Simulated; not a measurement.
# Simulated STM of H-SiC-F chair, 2 layers, AA, part 2 of 3

What would an STM show on H-SiC-F chair, 2 layers, AA at several biases?

Plane-wave DFT, LDA, built-in PAW (the session's first sound run).

So far. Step 2 (Relaxation): The lattice constant a goes from 3.086 to 3.107 Å.

### 3. Images and spectra

This step: plane-wave DFT, LDA, built-in PAW; Tersoff-Hamann images.

In the Tersoff-Hamann model the current follows the density of the states between the Fermi level and the bias, at the tip's place. That density is a faint tail, so the mesh is dense, empty bands are added and converged tightly, and narrow windows give the spectrum.

The cell differs from the one that the last finished run ended in (c 49.447 → 25.909 Å).

File input.yaml:

```yaml
crystal:
  lattice:
    - [3.1073725471, 0.0, 0.0]
    - [-1.5536862735, 2.6910635648, 0.0]
    - [0.0, 0.0, 25.9091028515]
  atoms:
    - { symbol: F, position: [0.6666666667, 0.3333333333, 0.3280700242] }
    - { symbol: C, position: [0.6666666667, 0.3333333333, 0.3821390503] }
    - { symbol: Si, position: [0.3333333333, 0.6666666667, 0.4050870392] }
    - { symbol: H, position: [0.3333333333, 0.6666666667, 0.4630381256] }
    - { symbol: F, position: [0.6666666667, 0.3333333333, 0.5369711075] }
    - { symbol: C, position: [0.6666666667, 0.3333333333, 0.5911765079] }
    - { symbol: Si, position: [0.3333333333, 0.6666666667, 0.6139924247] }
    - { symbol: H, position: [0.3333333333, 0.6666666667, 0.6719299758] }
kpoints:
  mp_grid: { grid: [24, 24, 1] }
hamiltonian:
  xc: lda
scf:
  occupations: { method: fermi_dirac, width: 0.05 }
  convergence: { dr2_threshold: 1.0e-09 }
  n_extra_bands: 15
efield:
  axis: 3
  dipole_correction: true
  ramp_position: 0.97
  ramp_width: 0.06
output:
  band_densities:
    - { e_range: [-1.2, 0] }
    - { e_range: [-2.0, 0] }
    - { e_range: [-2.8, 0] }
    - { e_range: [0, 1.2] }
    - { e_range: [0, 2.0] }
    - { e_range: [0, 2.8] }
    - { e_range: [-3.0, -2.8] }
    - { e_range: [-2.8, -2.6] }
    - { e_range: [-2.6, -2.4] }
    - { e_range: [-2.4, -2.2] }
    - { e_range: [-2.2, -2.0] }
    - { e_range: [-2.0, -1.8] }
    - { e_range: [-1.8, -1.6] }
    - { e_range: [-1.6, -1.4] }
    - { e_range: [-1.4, -1.2] }
    - { e_range: [-1.2, -1.0] }
    - { e_range: [-1.0, -0.8] }
    - { e_range: [-0.8, -0.6] }
    - { e_range: [-0.6, -0.4] }
    - { e_range: [-0.4, -0.2] }
    - { e_range: [-0.2, 0.0] }
    - { e_range: [0.0, 0.2] }
    - { e_range: [0.2, 0.4] }
    - { e_range: [0.4, 0.6] }
    - { e_range: [0.6, 0.8] }
    - { e_range: [0.8, 1.0] }
    - { e_range: [1.0, 1.2] }
    - { e_range: [1.2, 1.4] }
    - { e_range: [1.4, 1.6] }
    - { e_range: [1.6, 1.8] }
    - { e_range: [1.8, 2.0] }
    - { e_range: [2.0, 2.2] }
    - { e_range: [2.2, 2.4] }
    - { e_range: [2.4, 2.6] }
    - { e_range: [2.6, 2.8] }
    - { e_range: [2.8, 3.0] }
  band_residual_tolerance: 0.0001
  dos: { projected: true, e_range: [-5, 4] }
  write_potential: true
  write_density: true
  volumetric_format: npy
basis:
  ecutwfc: "600 eV"
```

Command:

```console
$ dft run input.yaml --threads 2 --pin off --max-ram 3072MiB --backend cpu --events-out ev --progress --plain --runs-dir out
```

Numbers of over 12 decimals in the logs are rounded to 6 here.

What it wrote:

```text
[...]
Crystal: 8 atoms, lattice volume = 216.655 Å³
Basis set: ecut = 600 eV, 7291 PW (Γ)
Bands: 31, of which v1, the nominal top of the filled ones, is band 16 counted from 1 (15 counted from 0)
Symmetry: 6 space group operations
[...]
k-points: 61 of 576 (time reversal used)
[...]
SCF iter   1: F=—  HF=-3319.505479 eV  |F-HF|=—  |Δ(HF+E_count)|=         —  Δρ=7.58e-3  dr2=3.48e-1  ethr=1.77e-3  p=0.052 e·Å  D=4.36e-2 V/Å  ΔV_dip=-1.13 eV  dr2_dipole=1.42e-1  V_vac-E_F(+/−)=4.23/5.36 eV  ⟨swp⟩=8.0  Hψ=11878  notcnv=0  defer=157
efield: sawtooth ramp at fractional position 0.9700 (set: `efield.ramp_position`, or a place that a band, a saddle search or an elastic batch's reference lends), width 0.0600; the density the first Hamiltonian is built on has a dipole p = 0.052 e·Å; the dipole correction subtracts the counter field D = 4.36e-2 V/Å, which shifts the + side's vacuum level by -1.13 eV against the − side's; the planar-averaged density in the ramp window peaks in size at 8.0e-6 e/Å³
[...]
SCF iter   2: F=—  HF=-3319.755622 eV  |F-HF|=—  |Δ(HF+E_count)|=   2.50e-1  Δρ=2.04e-2  dr2=1.08e1  ethr=1.09e-3  p=0.344 e·Å  D=2.87e-1 V/Å  ΔV_dip=-7.44 eV  dr2_dipole=5.04e0  V_vac-E_F(+/−)=1.24/8.68 eV  ⟨swp⟩=3.6  Hψ=3615  notcnv=0  defer=552  recentre
[...]
SCF iter  16: F=-3319.369157 eV  HF=-3319.369157 eV  |F-HF|=7.73e-12  |Δ(HF+E_count)|=  1.70e-10  Δρ=6.31e-8  dr2=1.04e-11  ethr=3.13e-12  p=0.218 e·Å  D=1.82e-1 V/Å  ΔV_dip=-4.71 eV  dr2_dipole=7.87e-13  V_vac-E_F(+/−)=2.80/7.51 eV  ⟨swp⟩=19.6  Hψ=14686  notcnv=0
SCF 1 converged in 16 iterations: F = -3319.369157 eV  dr2 = 1.04e-11
[...]
SCF converged after 16 iterations
Free energy (F): -3319.369157 eV
[...]
Internal energy: -3319.368276 eV  (E = F + TS)
E sigma→0 (E₀):  -3319.368717 eV
Entropy (-TS):   -0.000880 eV (-0.110 meV/atom)
Fermi energy:    -1.002034 eV
Dipole field:    D = 0.181660 V/Å  (p = 0.217504 e·Å, saw-weighted, corrected)
Work function:   Φ+ = 2.8033 eV   Φ− = 7.5099 eV
Levels:          The Fermi level and band energies are counted from a zero that moves with the ramp; work functions are not
[...]
--- Band table (eV; the first three rows and the last of 61) ---
  k-point 0: bands = [... 12 lower, -3.4885, -3.4885, -1.1223, -1.1223, -0.9410, 1.1418, 1.5158, 2.4564, ... 11 higher]
  k-point 1: bands = [... 12 lower, -3.6087, -3.5194, -1.2427, -1.1532, -0.8668, 1.1833, 1.5963, 2.4939, ... 11 higher]
  k-point 2: bands = [... 12 lower, -3.9233, -3.6064, -1.5583, -1.2401, -0.6798, 1.2950, 1.7958, 2.5994, ... 11 higher]
  k-point 60: bands = [... 12 lower, -5.8466, -5.3602, -4.1992, -3.0245, 1.2570, 1.4019, 3.5697, 3.8521, ... 11 higher]
--- Band densities, each state counted as filled ---
  window                                       electrons  max residual (eV)  cut levels
  e_range: [-1.2, 0]                            0.756944             6.5e-6           0
  e_range: [-2, 0]                              2.017361             6.5e-6           0
  e_range: [-2.8, 0]                            3.895833             6.5e-6           0
  e_range: [0, 1.2]                             0.909722             4.4e-5           0
  e_range: [0, 2]                               2.149306             5.0e-5           0
  e_range: [0, 2.8]                             3.420139             5.0e-5           0
  e_range: [-3, -2.8]                           0.250000             6.2e-6           0
  e_range: [-2.8, -2.6]                         0.312500             5.8e-6           0
  e_range: [-2.6, -2.4]                         0.954861             6.4e-6           0
  e_range: [-2.4, -2.2]                         0.166667             5.0e-6           0
  e_range: [-2.2, -2]                           0.444444             6.4e-6           0
  e_range: [-2, -1.8]                           0.375000             5.9e-6           0
  e_range: [-1.8, -1.6]                         0.270833             6.3e-6           0
  e_range: [-1.6, -1.4]                         0.291667             6.0e-6           0
  e_range: [-1.4, -1.2]                         0.322917             5.7e-6           0
  e_range: [-1.2, -1]                           0.125000             5.8e-6           0
  e_range: [-1, -0.8]                           0.250000             6.5e-6           0
  e_range: [-0.8, -0.6]                         0.104167             5.0e-6           0
  e_range: [-0.6, -0.4]                         0.125000             4.8e-6           0
  e_range: [-0.4, -0.2]                         0.125000             4.8e-6           0
  e_range: [-0.2, 0]                            0.027778             4.1e-6           0
  e_range: [0, 0.2]                             0.024306             3.3e-5           0
  e_range: [0.2, 0.4]                           0.041667             3.7e-5           0
  e_range: [0.4, 0.6]                           0.062500             3.8e-5           0
  e_range: [0.6, 0.8]                           0.062500             1.8e-5           0
  e_range: [0.8, 1]                             0.322917             2.5e-5           0
  e_range: [1, 1.2]                             0.395833             4.4e-5           0
  e_range: [1.2, 1.4]                           0.291667             3.6e-5           0
  e_range: [1.4, 1.6]                           0.302083             5.0e-5           0
  e_range: [1.6, 1.8]                           0.479167             4.4e-5           0
  e_range: [1.8, 2]                             0.166667             4.5e-5           0
  e_range: [2, 2.2]                             0.170139             4.6e-5           0
  e_range: [2.2, 2.4]                           0.256944             4.5e-5           0
  e_range: [2.4, 2.6]                           0.239583             4.1e-5           0
  e_range: [2.6, 2.8]                           0.604167             4.3e-5           0
  e_range: [2.8, 3]                             0.354167             3.7e-5           0
```

Wall time 1.8 min (2 threads of Arm Neoverse N1, shared host); peak memory 1 GiB.

Reading the cycles: dr2 is the Hartree energy of the density residual (eV), the measure of convergence; HF is the Harris–Foulkes estimate of the energy, which meets the free energy F at convergence.

Numbers from this step:

```yaml
energy_at_zero_smearing: -3319.3687 eV
dipole_along_the_normal: 0.2175 e·Å
decay_constant_at_minus_1p2_v: 0.9629 Å⁻¹
decay_constant_at_minus_2_v: 1.033 Å⁻¹
decay_constant_at_minus_2p8_v: 1.090 Å⁻¹
decay_constant_at_plus_1p2_v: 0.8081 Å⁻¹
step_between_the_vacuum_levels: -4.707 eV
```

Tip height over the top atom over a1 and a2. Constant current at the density 5.933e-04 e/Å^3, sample bias +1.2 V.

Ten even steps from '_' (2.470 Å) to '@' (2.552 Å):
```
______....::----==++++++++++++++==----::....______
____....::--====++************++====--::....______
__....::--==++++**##########**++++==--::....______
....::--==++**####%%%%%%%%####**++==--::....______
..::--==++**####%%%%@@%%%%####**++==--::....____..
::--==++**##%%%%@@@@@@@@%%%%##**++==--::....__....
::--==++####%%@@@@@@@@@@%%####++==--::::........::
--==++**##%%@@@@@@@@@@@@%%##**++==--::..........::
--++**##%%%%@@@@@@@@@@%%%%##**++--::::........::::
==++**##%%@@@@@@@@@@@@%%##**++==--::..........::--
==++**##%%%%@@@@@@%%%%##**++==--::....____....::--
==++**##%%%%%%%%%%%%##**++==--::....______....::--
==++**######%%######**++==--::::..________..::::--
==++****########****++==--::::..__________..::::--
==++++++******++++++==--::::..____________..::::--
--====++++++++====----::....______________....::--
----==========----::::....________________....::::
::------------::::::....__________________....::::
::::::::::::::::......____________________......::
......................__________________..........
..................................................
______________............::::::............______
____________......::::::::::::::::::::......______
__________....::::::--------------::::::....______
________....::::----============----::::....______
```
Columns: a1 from 0 to 0.96; rows upwards: a2 from 0 to 0.96.

Tip height over the top atom over a1 and a2. Constant current at the density 9.086e-08 e/Å^3, sample bias -1.2 V.

Ten even steps from '_' (2.46 Å) to '@' (2.56 Å):
```
______..::::--====++++++++++++++====--::::..______
____..::::--==++++************++++==--::::..______
....::::--==++****##########****++==--::::....____
..::::--==++**####%%%%%%%%####**++==--::::....__..
..::--==++**##%%%%@@@@@@%%%%##**++==--::..........
::--==++**##%%%%@@@@@@@@%%%%##**++==--::..........
--==++**##%%%%@@@@@@@@@@%%%%##**++==--::........::
--==++**##%%@@@@@@@@@@@@%%##**++==--::..........::
==++**##%%@@@@@@@@@@@@@@%%##**++==--::........::--
==++**##%%@@@@@@@@@@@@%%##**++==--::..........::--
==++**##%%@@@@@@@@@@%%##**++==--::............::--
==++**##%%%%%%%%%%%%##**++==--::::..______..::::--
==++**####%%%%%%####**++==--::::..________..::::--
==++****########****++==--::::..__________..::::--
==++++**********++++==--::::..____________..::::--
====++++++++++++====--::::..______________..::::--
--==============----::....________________....::--
----------------::::....__________________....::::
::::::::::::::::........________________........::
..::::::::..............______________............
..................................................
..____..................::::::::::................
__________........::::::::::::::::::::........____
________......::::------------------::::......____
______......::----================----::......____
```
Columns: a1 from 0 to 0.96; rows upwards: a2 from 0 to 0.96.

Tip height over the top atom over a1 and a2. Constant current at the density 5.314e-09 e/Å^3, sample bias -1.2 V.

Ten even steps from '_' (3.995 Å) to '@' (4.008 Å):
```
......::::----====++++++**++++++====----::::......
....::::----==++****************++==----::::......
..::::----==++******######******++==----::::......
::::----==++****##%%%%%%%%##****++==----::::......
::----==++**####%%@@@@@@%%####**++==----::::....::
----==++**##%%%%@@@@@@@@%%%%##**++==----::::..::::
--==++****##%%@@@@@@@@@@%%##****++==--::::....::::
--==****##%%@@@@@@@@@@@@%%##****==----::......::--
--++****%%@@@@@@@@@@@@@@%%****++----::::....::::--
==++**##%%@@@@@@@@@@@@%%##**++==--::::......::::--
==++**##%%@@@@@@@@@@%%##**++==----::..____..::----
==****##%%%%%%%%%%%%##****==----::..______..::----
==++****####%%####****++==----::..________..::----
==++******####******++==----::..__________..::----
==++**************++==----::..____________..::----
--==++++++++++++==------::..______________..::----
--==============----::::..________________..::::--
------------------::::..__________________..::::--
--------------::::::..____________________..::::::
::::::::::::::::......__________________......::::
::::::::::::::................................::::
..................::::::::::::::::::::::..........
............::::::::::------------::::::::::......
..........::::::----------------------::::::......
........::::--------============--------::::......
```
Columns: a1 from 0 to 0.96; rows upwards: a2 from 0 to 0.96.

Tip height over the top atom over a1 and a2. Constant current at the density 1.023e-08 e/Å^3, sample bias -2.8 V.

Ten even steps from '_' (3.980 Å) to '@' (4.024 Å):
```
______..::::--==++++**********++++==--::::..______
____..::::--==++****########****++==--::::..______
__..::::--==++**######%%######**++==--::::..______
..::::--==++**####%%%%%%%%####**++==--::::..______
::::--==++**##%%%%@@@@@@%%%%##**++==--::::........
::--==++**##%%%%@@@@@@@@%%%%##**++==--::::......::
--==++**##%%%%@@@@@@@@@@%%%%##**++==--::::::::::::
==++**####%%@@@@@@@@@@@@%%####**++==--::::::::::--
==++**##%%@@@@@@@@@@@@@@%%##**++====--::::::::--==
++**####%%@@@@@@@@@@@@%%####**++==----::::::----==
++**##%%%%@@@@@@@@@@%%%%##**++====------------====
++**####%%%%%%%%%%%%####**++++==--------------==++
++**######%%%%%%######**++++====------------====++
++****############****++++====--------------====++
++++**************++++======----------------======
==++++++++++++++++======--------::::::--------====
====================------------::::------------==
--------------------------------::----------------
::::::::::::::::::::::--------------------::::::::
::::::::::::::::::::::------------------::::::::::
..............::::::::----------------::::::::....
__________....::::::------======------::::::....__
__________....::::----============----::::....____
__________..::::--======++++++======--::::..______
________..::::--====++++++++++++====--::::..______
```
Columns: a1 from 0 to 0.96; rows upwards: a2 from 0 to 0.96.

Density over a1 and a2. Constant height 4 Å over the top atom, sample bias +1.2 V.

Ten even steps from '0' (5.51 × 1e-5 e/Å³) to '9' (5.58 × 1e-5 e/Å³):
```
0011223445566655443221100
0112234556666665543221100
1123345667777766543321100
1223456778888776543221111
2234567889998876543221111
2345678899998876543221112
3456788999998876543221122
3456789999998765432211122
4567899999998765432111123
4567899999987654322111223
4667899999876643221111223
5667888888766532210001223
5667788877665332100001233
4566777766543321000001233
4556666655432210000001223
4455555544322100000001223
3444444433221000000001223
3333333322210000000001222
2223222221110000000011122
2222222211110000000111122
1111111111111111111111111
1111111111222222222111111
0000111222222332222221110
0000112223333333332221100
0001122334445544433221100
```
Columns: a1 from 0 to 0.96; rows upwards: a2 from 0 to 0.96.

[end of part 2 of 3]

[Logs are printed without paths, hosts, clocks, repeated set-up lines and the standing remarks that a program may print on its own settings, such as how far it seeks lower states.]

[Hosts, paths, dates, database ids (printed as entryN), source tags and the programs' standing remarks are cut or masked in the printed files.]
